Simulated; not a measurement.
## From PBEsol to G0W0: Al5GaP6 (zincblende [001] superlattice)

How far does one-shot GW move the PBEsol gap of Al5GaP6 (zincblende [001] superlattice)?

Method: PBEsol, then G0W0 on it, plane waves, PAW.

## (1) Starting point

The cell holds 12 atoms: 1 Ga, 6 P and 5 Al. Cell: a = 3.854 Å, b = 3.854 Å, c = 16.353 Å, α = 90.0°, β = 90.0°, γ = 90.0°. It derives from GaP. Regions: GaP, 2 atoms (1 Ga and 1 P); AlP, 10 atoms (5 Al and 5 P). The structure's axis is c.

The start is a generated structure, not a measured one.

The logs state that the PAW files were generated under PBE.

## (2) Relaxation

The structure is relaxed first.

This step: DFT, PBEsol, plane waves, PAW; PAW set soft_1.

input.yaml

```yaml
crystal:
  lattice:
    - [3.8542622876, 0.0, 0.0]
    - [0.0, 3.8542622876, 0.0]
    - [0.0, 0.0, 16.3532500344]
  atoms:
    - { symbol: Ga, position: [0.0, 0.0, 0.0416679406] }
    - { symbol: P, position: [0.5, 0.0, 0.1249885344] }
    - { symbol: Al, position: [0.5, 0.5, 0.2083091282] }
    - { symbol: P, position: [0.0, 0.5, 0.2916450094] }
    - { symbol: Al, position: [0.0, 0.0, 0.3749808906] }
    - { symbol: P, position: [0.5, 0.0, 0.4583167719] }
    - { symbol: Al, position: [0.5, 0.5, 0.5416526531] }
    - { symbol: P, position: [0.0, 0.5, 0.6249885344] }
    - { symbol: Al, position: [0.0, 0.0, 0.7083244156] }
    - { symbol: P, position: [0.5, 0.0, 0.7916602969] }
    - { symbol: Al, position: [0.5, 0.5, 0.8749961781] }
    - { symbol: P, position: [0.0, 0.5, 0.9583320594] }
kpoints:
  mp_grid: { grid: [6, 6, 2] }
hamiltonian:
  xc: pbesol
  pseudopotentials: { kind: paw, paw: { folder: soft_1 }, xc_functional: pbe }
scf:
  occupations: { method: fermi_dirac, width: 0.02 }
relax:
  f_tol: 0.015
  max_steps: 100
  cell: {}
output:
  write_density: true
  write_potential: true
  elf: true
  volumetric_format: npy
```

Run with:

```
$ dft run input.yaml --threads 3 --pin off --max-ram 92160MiB --backend cuda --events-out ev --progress --plain --runs-dir out --devices 1 --max-vram 13GiB
```

Numbers of over 12 decimals in the logs are rounded to 6 here.

The log of the run:

```text
Warning: at least one further symmetry operation maps every atom of the structure, as the run holds it, onto an atom to within 2.55e-5 (fractional), and is not used: no operation is sought that the atoms, as the run holds them, miss by more than 2.00e-5, twice crystal.symmetry.tolerance (1.0e-5). The run uses 4 unitary operations. The run imposes no operation that its atoms and lattice do not hold. Figures that only  [...]
GPUs: using 1 of 1 available (devices: 1).
Engine: dft, x86_64-unknown-linux-gnu
Pseudopotentials: kind: paw
Pseudopotential: Ga, paw, valence charge 13, recommended cutoff 420 eV (normal), soft_1/Ga.paw
Pseudopotential: P, paw, valence charge 5, recommended cutoff 420 eV (normal), soft_1/P.paw
Pseudopotential: Al, paw, valence charge 3, recommended cutoff 420 eV (normal), soft_1/Al.paw
Functional definition: PBEsol
  exchange = pbesol_x
  correlation = pbesol_c
device memory: the entry about to start is reckoned to put 3.0 GiB on a device that reports 48.4 GiB free (of which the cap on the GPU budget leaves the run 13.0 GiB)
GPU FFT provider: cuFFT
GPU libraries: cuBLAS 13.8.2, cuFFT 12.4.0, cuSOLVER 12.3.4
Crystal: 12 atoms, lattice volume = 242.933 Å³
Basis set: ecut = 420 eV, 4743 PW (Γ), exchange–correlation on 54×54×240 points (8 copies of the dense FFT grid, shifted against one another)
Bands: 41, of which v1, the nominal top of the filled ones, is band 29 counted from 1 (28 counted from 0)
Symmetry: 4 space group operations
Space group: Pmm2 (ITA 25), of the structure as read, at distance tolerance 6.2e-5 Å
k-points: 32 of 72
Non-local potential: Ga, projectors of the file, l = 0: 2, l = 1: 2, l = 2: 3, l = 3: 1
Non-local potential: P, projectors of the file, l = 0: 2, l = 1: 2, l = 2: 1
Non-local potential: Al, projectors of the file, l = 0: 2, l = 1: 2, l = 2: 1
PAW form: soft (Blöchl's): semilocal exchange-correlation on the pseudo side does not see the compensation charge
PAW frozen core: Ga, regenerated for the run's functional, and the local potential with it (the file was generated under x = pbe(κ = 0.804, μ = 0.219515), c = pbe(β = 0.066725))
PAW frozen core: P, regenerated for the run's functional, and the local potential with it (the file was generated under x = pbe(κ = 0.804, μ = 0.219515), c = pbe(β = 0.066725))
PAW frozen core: Al, regenerated for the run's functional, and the local potential with it (the file was generated under x = pbe(κ = 0.804, μ = 0.219515), c = pbe(β = 0.066725))
PAW one-centre angular grid: Ga, 590 points (default); XC on 64 Gauss nodes
PAW one-centre angular grid: P, 110 points (default); XC on 64 Gauss nodes
PAW one-centre angular grid: Al, 110 points (default); XC on 64 Gauss nodes
Initial density: superposition of atomic densities (chi_scale 0.1, normalization cell, long waves kept (reshape's long-wave potential 0.14 eV rms))
Initial wavefunctions: pseudopotential atomic-orbital guess
GPU buffer pool allocated for 87480 grid points (all kernels)
GPU transforms: local potential and band sums: pruned to the plane-wave sphere, on 25×25×120
Functional: x = pbesol(κ = 0.804, μ = 0.123457), c = pbesol(β = 0.046)
SCF iter   1: F=—  HF=-10814.450154 eV  |F-HF|=—  |Δ(HF+E_count)|=         —  Δρ=4.54e-2  dr2=5.59e0  ethr=3.10e-3  ⟨swp⟩=9.0  Hψ=7255  notcnv=0  defer=4
preconditioner: auto → Resta (q_TF=auto, 2.149 Å⁻¹)  ε∞=4.0  [insulator: Δε(μ)=2.014 eV  Ē_g=10.396 eV  σ=0.020 eV  W_gap=1.00  n_scr=38 (ndim 8)  ℏωp=18.1 eV  f_vac=0.000  D(μ)=0.00/eV (n_scr^D=0)  ε∞_Penn≈4.0]
SCF iter   2: F=—  HF=-10813.073284 eV  |F-HF|=—  |Δ(HF+E_count)|=    1.38e0  Δρ=2.39e-2  dr2=1.36e0  ethr=3.10e-3  ⟨swp⟩=2.1  Hψ=2337  notcnv=0  defer=181
SCF iter   3: F=—  HF=-10812.698293 eV  |F-HF|=—  |Δ(HF+E_count)|=   3.75e-1  Δρ=3.31e-3  dr2=2.97e-2  ethr=2.35e-3  ⟨swp⟩=3.0  Hψ=2096  notcnv=0  defer=181
SCF iter   4: F=—  HF=-10812.701426 eV  |F-HF|=—  |Δ(HF+E_count)|=   3.13e-3  Δρ=6.88e-4  dr2=1.69e-3  ethr=5.12e-5  ⟨swp⟩=3.6  Hψ=2230  notcnv=0  defer=181
SCF iter   5: F=—  HF=-10812.702671 eV  |F-HF|=—  |Δ(HF+E_count)|=   1.25e-3  Δρ=4.32e-4  dr2=8.83e-4  ethr=2.92e-6  ⟨swp⟩=2.1  Hψ=2247  notcnv=0  defer=181
SCF iter   6: F=—  HF=-10812.702606 eV  |F-HF|=—  |Δ(HF+E_count)|=   6.52e-5  Δρ=9.17e-5  dr2=1.94e-5  ethr=1.52e-6  ⟨swp⟩=2.0  Hψ=2038  notcnv=0  defer=181
SCF iter   7: F=—  HF=-10812.702558 eV  |F-HF|=—  |Δ(HF+E_count)|=   4.85e-5  Δρ=3.51e-5  dr2=5.04e-6  ethr=3.34e-8  ⟨swp⟩=2.0  Hψ=2256  notcnv=0  defer=181
SCF iter   8: F=—  HF=-10812.702557 eV  |F-HF|=—  |Δ(HF+E_count)|=   7.11e-7  Δρ=1.09e-5  dr2=3.22e-7  ethr=8.69e-9  ⟨swp⟩=2.0  Hψ=2038  notcnv=0  defer=181
SCF iter   9: F=-10812.702557 eV  HF=-10812.702557 eV  |F-HF|=2.15e-10  |Δ(HF+E_count)|=   1.23e-7  Δρ=2.10e-6  dr2=1.77e-8  ethr=1.72e-10  ⟨swp⟩=10.4  Hψ=10214  notcnv=0
SCF 1 converged in 9 iterations: F = -10812.702557 eV  dr2 = 1.77e-8
  greatest PAW one-centre occupation: 0.994 electrons in one spin orbital (limit 2), on the Ga atom at site 0 (counted from 0), in its partial waves of l = 2
relax step   1: F+E_penalty+E_count = -10812.70255709 eV  Δ(F+E_penalty+E_count) = +0.000e0 eV  max|allowed force component| = 4.187e-2 eV/Å  Δτ_max = 0.0000 Å  P = +0.723 GPa  Ω = 242.933 Å³  (9 SCF iters, dr2 threshold 1.00e-7 eV, accepted)
[...]
relax step   2: F+E_penalty+E_count = -10812.70743324 eV  Δ(F+E_penalty+E_count) = -4.876e-3 eV  max|allowed force component| = 3.213e-3 eV/Å  Δτ_max = 0.0097 Å  P = +0.152 GPa  Ω = 244.493 Å³  energy of the carried Pulay correction = -1.418e-4 eV  (5 SCF iters, dr2 threshold 1.20e-6 eV, accepted)
[...]
relax step   3: F+E_penalty+E_count = -10812.70761121 eV  Δ(F+E_penalty+E_count) = -1.780e-4 eV  max|allowed force component| = 1.536e-3 eV/Å  Δτ_max = 0.0008 Å  P = -0.003 GPa  Ω = 244.929 Å³  energy of the carried Pulay correction = -1.813e-4 eV  (5 SCF iters, dr2 threshold 7.87e-8 eV, accepted)
[...]
relax step   4: F+E_penalty+E_count = -10812.70781139 eV  Δ(F+E_penalty+E_count) = -2.002e-4 eV  max|allowed force component| = 1.530e-3 eV/Å  Δτ_max = 0.0000 Å  P = -0.001 GPa  Ω = 244.929 Å³  stress off target by 6.87e-3 GPa  SCF on the basis re-selected at this cell (its energy is not comparable with the rows above)  (6 SCF iters)
basis re-selected at this cell: Δ(F+E_penalty+E_count) = -2.002e-4 eV, ΔP = +0.001 GPa vs the last step (what re-selecting the basis moved, of the pressure what is left beyond the Pulay correction that the steps carried, after the strain that the cell walked since its last selection, with what the two solves' SCF thresholds leave and, on support functions, any second-order correction that the steps lacked; it is no m [...]
SCF converged after 6 iterations
Free energy (F): -10812.707811 eV
Harris-Foulkes:  -10812.707811 eV  (|F-HF|=3.64e-12)
Internal energy: -10812.707811 eV  (E = F + TS)
E sigma→0 (E₀):  -10812.707811 eV
Fermi energy:    6.000497 eV
--- Per-component energies (eV) ---
  E_band       = -54.558823
  E_kinetic    = 639.445764
  E_local      = -3484.453419  (includes V_loc(G=0)·N_el)
  E_nonlocal   = 154.885541
  E_hartree    = 1838.678332
  E_xc         = -683.399498
  E_vxc        = -569.862669  (∫ρ·V_xc dr)
  E_paw        = -7496.256978  (= ΣΔE_a)
  E_vpaw       = -471.930592  (= ΣTr[D̂ρ^β])
  E_aug_tail   = -0.000225  (compensation charges beyond the density's cutoff)
  E_ewald      = -1782.842579
  E_core_change = 1.235251  (= ΣΔE_core)
  E_smearing   = -0.000000  (= −TS)
  E_closure    = -0.000000  (closes the sum)
  Σ components = -10812.707811   (vs F -10812.707811, Δ=0.00e0)
--- Forces (eV/Å), atoms counted from 1 ---
  atom   1  Ga     0.00000000     0.00000000     0.00001389
  atom   2  P      0.00000000     0.00000000     0.00004931
  atom   3  Al     0.00000000     0.00000000    -0.00153028
  atom   4  P      0.00000000     0.00000000     0.00016738
  atom   5  Al     0.00000000     0.00000000     0.00025004
  atom   6  P      0.00000000     0.00000000     0.00007286
  atom   7  Al     0.00000000     0.00000000    -0.00000144
  atom   8  P      0.00000000     0.00000000    -0.00007857
  atom   9  Al     0.00000000     0.00000000    -0.00024994
  atom  10  P      0.00000000     0.00000000    -0.00016098
  atom  11  Al     0.00000000     0.00000000     0.00150853
  atom  12  P      0.00000000     0.00000000    -0.00004120
  max |Σ_I F_I| component: 3.86e-7 eV/Å
--- Stress (GPa, compression-positive) ---
        0.001403       0.000000       0.000000
        0.000000       0.001363       0.000000
        0.000000       0.000000      -0.006865
  P = ⅓ Tr σ = -0.0014 GPa (-0.014 kbar)
--- Band table (eV; the first three rows and the last of 32) ---
  k-point 0: bands = [... 25 lower, 4.5263, 5.2733, 5.2814, 5.2814, 6.7193, 7.1649, 7.3990, 7.5037, ... 8 higher]
  k-point 1: bands = [... 25 lower, 4.9469, 4.9469, 5.1022, 5.1022, 6.7881, 6.9719, 7.5343, 7.7342, ... 8 higher]
  k-point 2: bands = [... 25 lower, 4.6498, 4.6816, 4.8002, 5.2183, 7.2182, 7.7676, 7.9061, 8.5135, ... 8 higher]
  k-point 31: bands = [... 25 lower, 2.8210, 2.8210, 2.8637, 2.8637, 7.1636, 7.1636, 7.3548, 7.3548, ... 8 higher]
--- Relaxed structure (3 steps of the walk, 3 accepted, 1 SCFs on fresh bases) ---
  F+E_penalty+E_count = -10812.70781139 eV   max|allowed force component| = 1.530e-3 eV/Å   (the final SCF, on the basis selected at the relaxed cell)
  cell:  # Å, volume = 244.9292 Å³
    - [3.867289, 0.0, 0.0]
    - [0.0, 3.867290, 0.0]
    - [0.0, 0.0, 16.376728]
  atoms:
    - { symbol: Ga, position: [0.0, 0.0, 0.041655] }
    - { symbol: P, position: [0.500000, 0.0, 0.124613] }
    - { symbol: Al, position: [0.500000, 0.5, 0.207769] }
    - { symbol: P, position: [0.0, 0.5, 0.291191] }
    - { symbol: Al, position: [0.0, 0.0, 0.374677] }
    - { symbol: P, position: [0.500000, 0.0, 0.458170] }
    - { symbol: Al, position: [0.500000, 0.5, 0.541655] }
    - { symbol: P, position: [0.0, 0.5, 0.625141] }
    - { symbol: Al, position: [0.0, 0.0, 0.708633] }
    - { symbol: P, position: [0.500000, 0.0, 0.792119] }
    - { symbol: Al, position: [0.500000, 0.5, 0.875542] }
    - { symbol: P, position: [0.0, 0.5, 0.958697] }
```

Elapsed: 20 s, on 1 × NVIDIA H100 80GB HBM3 (shared by 6 runs) with 3 threads of AMD EPYC 7R13 (Zen 3), shared host; peak memory 0.99 GiB; 33 s of CPU time.

Relaxation path:

| step | energy less that of the first step (eV) | largest force component (eV/Å) | pressure (GPa) | volume (Å³) |
| --- | --- | --- | --- | --- |
| 1 | 0.0000 | 0.0419 | 0.72 | 242.93 |
| 2 | -0.0049 | 0.0032 | 0.15 | 244.49 |
| 3 | -0.0051 | 0.0015 | 0.00 | 244.93 |
| 4* | -0.0053 | 0.0015 | 0.00 | 244.93 |

Relaxation steps marked * repeat the geometry before them on a plane-wave basis chosen anew for their cell, so energy and pressure can jump there.

Forces are held to the 4 operations that the run works with; a distortion that breaks them can't arise in this run.

| cell as run | before | after | change |
| --- | --- | --- | --- |
| a (Å) | 3.854 | 3.867 | +0.3 % |
| b (Å) | 3.854 | 3.867 | +0.3 % |
| c (Å) | 16.353 | 16.377 | +0.1 % |
| volume (Å³/atom) | 20.24 | 20.41 | +0.8 % |

The program's warnings for this run: band table not solved further; near symmetry operation missed by atoms.

## (3) Bands along the symmetry lines

Levels along a band path and on the mesh show where this functional puts the band edges.

input.yaml

```yaml
crystal:
  lattice:
    - [3.8672889791, 0.0, 0.0]
    - [0.0, 3.8672899661, 0.0]
    - [0.0, 0.0, 16.3767280528]
  atoms:
    - { symbol: Ga, position: [0.0, 0.0, 0.0416550685] }
    - { symbol: P, position: [0.5, 0.0, 0.1246130322] }
    - { symbol: Al, position: [0.5, 0.5, 0.2077686445] }
    - { symbol: P, position: [0.0, 0.5, 0.2911913657] }
    - { symbol: Al, position: [0.0, 0.0, 0.3746771601] }
    - { symbol: P, position: [0.5, 0.0, 0.4581695879] }
    - { symbol: Al, position: [0.5, 0.5, 0.5416552581] }
    - { symbol: P, position: [0.0, 0.5, 0.625140945] }
    - { symbol: Al, position: [0.0, 0.0, 0.7086332974] }
    - { symbol: P, position: [0.5, 0.0, 0.7921190577] }
    - { symbol: Al, position: [0.5, 0.5, 0.875541765] }
    - { symbol: P, position: [0.0, 0.5, 0.9586972305] }
kpoints:
  mp_grid: { grid: [6, 6, 2] }
  band_path:
    path:
      - [[0.0, 0.0, 0.0], [0.0, 0.5, 0.0], [0.5, 0.5, 0.0], [0.0, 0.0, 0.0], [0.0, 0.0, 0.5], [0.0, 0.5, 0.5], [0.5, 0.5, 0.5], [0.0, 0.0, 0.5]]
      - [[0.0, 0.5, 0.0], [0.0, 0.5, 0.5]]
      - [[0.5, 0.5, 0.0], [0.5, 0.5, 0.5]]
    npoints: 10
hamiltonian:
  xc: pbesol
  pseudopotentials: { kind: paw, paw: { folder: soft_1 }, xc_functional: pbe }
scf:
  occupations: { method: fermi_dirac, width: 0.02 }
  n_extra_bands: 8
output:
  eigenvalues: true
  forces: true
  stress: true
  write_density: true
  write_potential: true
  elf: true
  volumetric_format: npy
```

The log of the run:

```text
Warning: the atoms were moved onto the symmetric positions of the space group found under crystal.symmetry.tolerance 1.0e-5 (fractional; no operation is sought that the atoms, as they stand in a round, miss by more than twice it, and no atom is moved by as much as it), and the run uses the moved positions. Before a round's move an operation carried an atom to 4.34e-6 Å from where it should land, the largest such dist [...]
[...]
GPUs: using 1 of 1 available (devices: 1).
[...]
GPU FFT provider: cuFFT
GPU libraries: cuBLAS 13.8.2, cuFFT 12.4.0, cuSOLVER 12.3.4
Crystal: 12 atoms, lattice volume = 244.929 Å³
Basis set: ecut = 420 eV, 4831 PW (Γ), exchange–correlation on 54×54×240 points (8 copies of the dense FFT grid, shifted against one another)
Bands: 37, of which v1, the nominal top of the filled ones, is band 29 counted from 1 (28 counted from 0)
Symmetry: 8 space group operations
[...]
k-points: 20 of 72
[...]
GPU buffer pool allocated for 87480 grid points (all kernels)
[...]
SCF iter   1: F=—  HF=-10814.429788 eV  |F-HF|=—  |Δ(HF+E_count)|=         —  Δρ=4.47e-2  dr2=5.49e0  ethr=3.10e-3  ⟨swp⟩=10.0  Hψ=4206  notcnv=0
[...]
SCF iter   9: F=-10812.707811 eV  HF=-10812.707811 eV  |F-HF|=2.53e-10  |Δ(HF+E_count)|=   2.81e-8  Δρ=2.02e-6  dr2=1.41e-8  ethr=1.72e-10  ⟨swp⟩=21.6  Hψ=7302  notcnv=0
SCF 1 converged in 9 iterations: F = -10812.707811 eV  dr2 = 1.41e-8
[...]
NSCF: frozen V_eff on 93 k-points
SCF converged after 9 iterations
Free energy (F): -10812.707811 eV
[...]
Internal energy: -10812.707811 eV  (E = F + TS)
E sigma→0 (E₀):  -10812.707811 eV
Fermi energy:    6.000487 eV
[...]
--- Forces (eV/Å), atoms counted from 1 ---
  atom   1  Ga     0.00000000     0.00000000     0.00000000
  atom   2  P      0.00000000     0.00000000     0.00003015
  atom   3  Al     0.00000000     0.00000000    -0.00150765
  atom   4  P      0.00000000     0.00000000     0.00016421
  atom   5  Al    -0.00000000     0.00000000     0.00025038
  atom   6  P     -0.00000000     0.00000000     0.00007186
  atom   7  Al     0.00000000     0.00000000     0.00000000
  atom   8  P      0.00000000     0.00000000    -0.00007186
  atom   9  Al    -0.00000000     0.00000000    -0.00025038
  atom  10  P     -0.00000000     0.00000000    -0.00016421
  atom  11  Al     0.00000000     0.00000000     0.00150765
  atom  12  P      0.00000000     0.00000000    -0.00003015
  max |Σ_I F_I| component: 2.02e-28 eV/Å
--- Stress (GPa, compression-positive) ---
        0.001407       0.000000      -0.000000
        0.000000       0.001407       0.000000
       -0.000000       0.000000      -0.006838
  P = ⅓ Tr σ = -0.0013 GPa (-0.013 kbar)
--- Band table (eV; the first three rows and the last of 20) ---
  k-point 0: bands = [... 25 lower, 4.5263, 5.2733, 5.2814, 5.2814, 6.7193, 7.1649, 7.3990, 7.5037, ... 4 higher]
  k-point 1: bands = [... 25 lower, 4.9469, 4.9469, 5.1022, 5.1022, 6.7881, 6.9719, 7.5342, 7.7342, ... 4 higher]
  k-point 2: bands = [... 25 lower, 4.6498, 4.6816, 4.8002, 5.2183, 7.2182, 7.7676, 7.9060, 8.5135, ... 4 higher]
  k-point 19: bands = [... 25 lower, 2.8210, 2.8210, 2.8637, 2.8637, 7.1636, 7.1636, 7.3548, 7.3548, ... 4 higher]
```

The job ended after 12 s (1 × NVIDIA H100 80GB HBM3 (shared by 6 runs) with 3 threads; peak memory 1 GiB; 13 s of CPU time).

Reading the cycles: dr2 is the Hartree energy of the density residual (eV), the measure of convergence; HF is the Harris–Foulkes estimate of the energy, which meets the free energy F at convergence.

Numbers from this step:

| Item | Value |
| --- | --- |
| pressure | -0.001341 GPa |
| filled bands | 29 |
| gap | 1.438 eV |
| valence top at | Γ |
| conduction bottom at | Γ |
| least direct gap | 1.438 eV |

Over mesh and path the gap is 1.438 eV, direct, at k = Γ. The program's warnings for this run: structure snapped to symmetry.

The electronic bands at the labelled points (eV, zero at the top of the highest nominally filled band):

| point | band 26 | band 27 | band 28 | band 29 | band 30 | band 31 | band 32 | band 33 |
| --- | --- | --- | --- | --- | --- | --- | --- | --- |
| Γ | -0.76 | -0.01 | 0.00 | 0.00 | 1.44 | 1.88 | 2.12 | 2.22 |
| halfway | -0.66 | -0.58 | -0.54 | -0.17 | 2.24 | 2.68 | 2.87 | 3.02 |
| X | -0.88 | -0.88 | -0.85 | -0.82 | 2.56 | 3.07 | 3.07 | 3.17 |
| halfway | -1.58 | -1.58 | -1.57 | -1.56 | 2.69 | 2.82 | 2.83 | 2.93 |
| M | -2.22 | -2.21 | -2.21 | -2.20 | 1.44 | 1.44 | 2.07 | 2.40 |
| halfway | -1.37 | -1.36 | -0.86 | -0.86 | 2.63 | 3.38 | 3.56 | 3.87 |
| Γ | -0.76 | -0.01 | 0.00 | 0.00 | 1.44 | 1.88 | 2.12 | 2.22 |
| halfway | -0.52 | -0.19 | -0.06 | -0.06 | 1.46 | 1.78 | 2.17 | 2.37 |
| Z | -0.33 | -0.33 | -0.18 | -0.18 | 1.51 | 1.69 | 2.25 | 2.45 |
| halfway | -0.66 | -0.62 | -0.38 | -0.27 | 2.37 | 2.43 | 2.96 | 3.33 |
| R | -0.84 | -0.84 | -0.81 | -0.81 | 2.27 | 2.68 | 3.41 | 3.56 |
| halfway | -1.78 | -1.77 | -1.58 | -1.58 | 2.40 | 2.61 | 2.63 | 2.65 |
| A | -2.46 | -2.46 | -2.42 | -2.42 | 1.88 | 1.88 | 2.07 | 2.07 |
| halfway | -1.17 | -1.14 | -0.92 | -0.89 | 3.06 | 3.17 | 3.50 | 3.63 |
| Z | -0.33 | -0.33 | -0.18 | -0.18 | 1.51 | 1.69 | 2.25 | 2.45 |
| jump to X | -0.88 | -0.88 | -0.85 | -0.82 | 2.56 | 3.07 | 3.07 | 3.17 |
| halfway | -0.89 | -0.89 | -0.85 | -0.81 | 2.39 | 2.81 | 3.26 | 3.43 |
| R | -0.84 | -0.84 | -0.81 | -0.81 | 2.27 | 2.68 | 3.41 | 3.56 |
| jump to M | -2.22 | -2.21 | -2.21 | -2.20 | 1.44 | 1.44 | 2.07 | 2.40 |
| halfway | -2.31 | -2.28 | -2.28 | -2.28 | 1.58 | 1.58 | 2.21 | 2.53 |
| A | -2.46 | -2.46 | -2.42 | -2.42 | 1.88 | 1.88 | 2.07 | 2.07 |

Electrostatic potential energy in the ca plane at fractional y = 0.000, with atoms of Ga and P and Al within 0.2 Å of it. With pseudopotentials it is smooth inside the atoms' cores, unlike the true potential.

Ten even steps from '0' (-43 eV) to '9' (10 eV), each cell a mean:
```
89997999999998679868999999998679768999999997
78878899999999866678999999999766678999999998
88887668999999988887678999999888876689999999
99973015899999999862027999999999841038999999
99950002899999999840005899999999720006999999
99961003899999999840005899999999730017999999
99885347999999998874358999999998863368999999
87778889999999876778889999999876788899999999
79987999999999767668999999998667668999999998
99997999999998679967999999998689868999999997
```
Columns run along c (16.4 Å; values clipped at the 3rd and 97th percentile), rows up along a (3.9 Å). Atoms in or near the plane, at fractional coordinates: Ga at (0.04, 0.00), P at (0.12, 0.50), Al at (0.37, 0.00), P at (0.46, 0.50), Al at (0.71, 0.00), P at (0.79, 0.50).

Valence density in the ca plane at fractional y = 0.000, with atoms of Ga and P and Al within 0.2 Å of it. It is the smooth field of the valence electrons, not physical close to the nuclei.

Values in e/Å³, 6 rows by 16 columns, each cell a mean:
```
 7  2  0  0  0  0  0  0  0  0  0  0  0  0  0  0
 0  1  0  0  0  0  0  1  0  0  0  0  1  0  0  0
 0  1  0  0  0  0  0  0  0  0  0  0  0  0  0  0
 0  1  0  0  0  0  0  1  0  0  0  0  1  0  0  0
 1  1  0  0  0  0  0  0  0  0  0  0  0  0  0  0
14  3  0  0  0  0  0  0  0  0  0  0  0  0  0  0
```
Columns run along c (16.4 Å), rows up along a (3.9 Å). Atoms in or near the plane, at fractional coordinates: Ga at (0.04, 0.00), P at (0.12, 0.50), Al at (0.37, 0.00), P at (0.46, 0.50), Al at (0.71, 0.00), P at (0.79, 0.50).

[end of part 1 of 2]

[Paths, hosts, dates, memory and timing lines, banners, echoed tables and standing remarks are left out of the program output.]

[Logs are printed without paths, hosts, clocks, repeated set-up lines and the standing remarks that a program may print on its own settings, such as how far it seeks lower states.]

[Runs of the session that timed out or met a known fault of the program may be left out.]

[Cells called generated may have been cut or substituted from an entry of the Crystallography Open Database or the Materials Project.]

[Hosts, paths, dates, database ids (printed as entryN), source tags and the programs' standing remarks are cut or masked in the printed files.]

[Where an RPA ε∞ is given, it is that of the G0W0 mesh and is not shown converged in it. Names of k-points follow the symmetry that the program found, which can be lower than the space group named. Band edges on a path are those of the sampled points; other points can move an edge, and change direct to indirect where valleys lie close.]

[Hybrid gaps are those of their k-mesh and are not shown converged in it.]
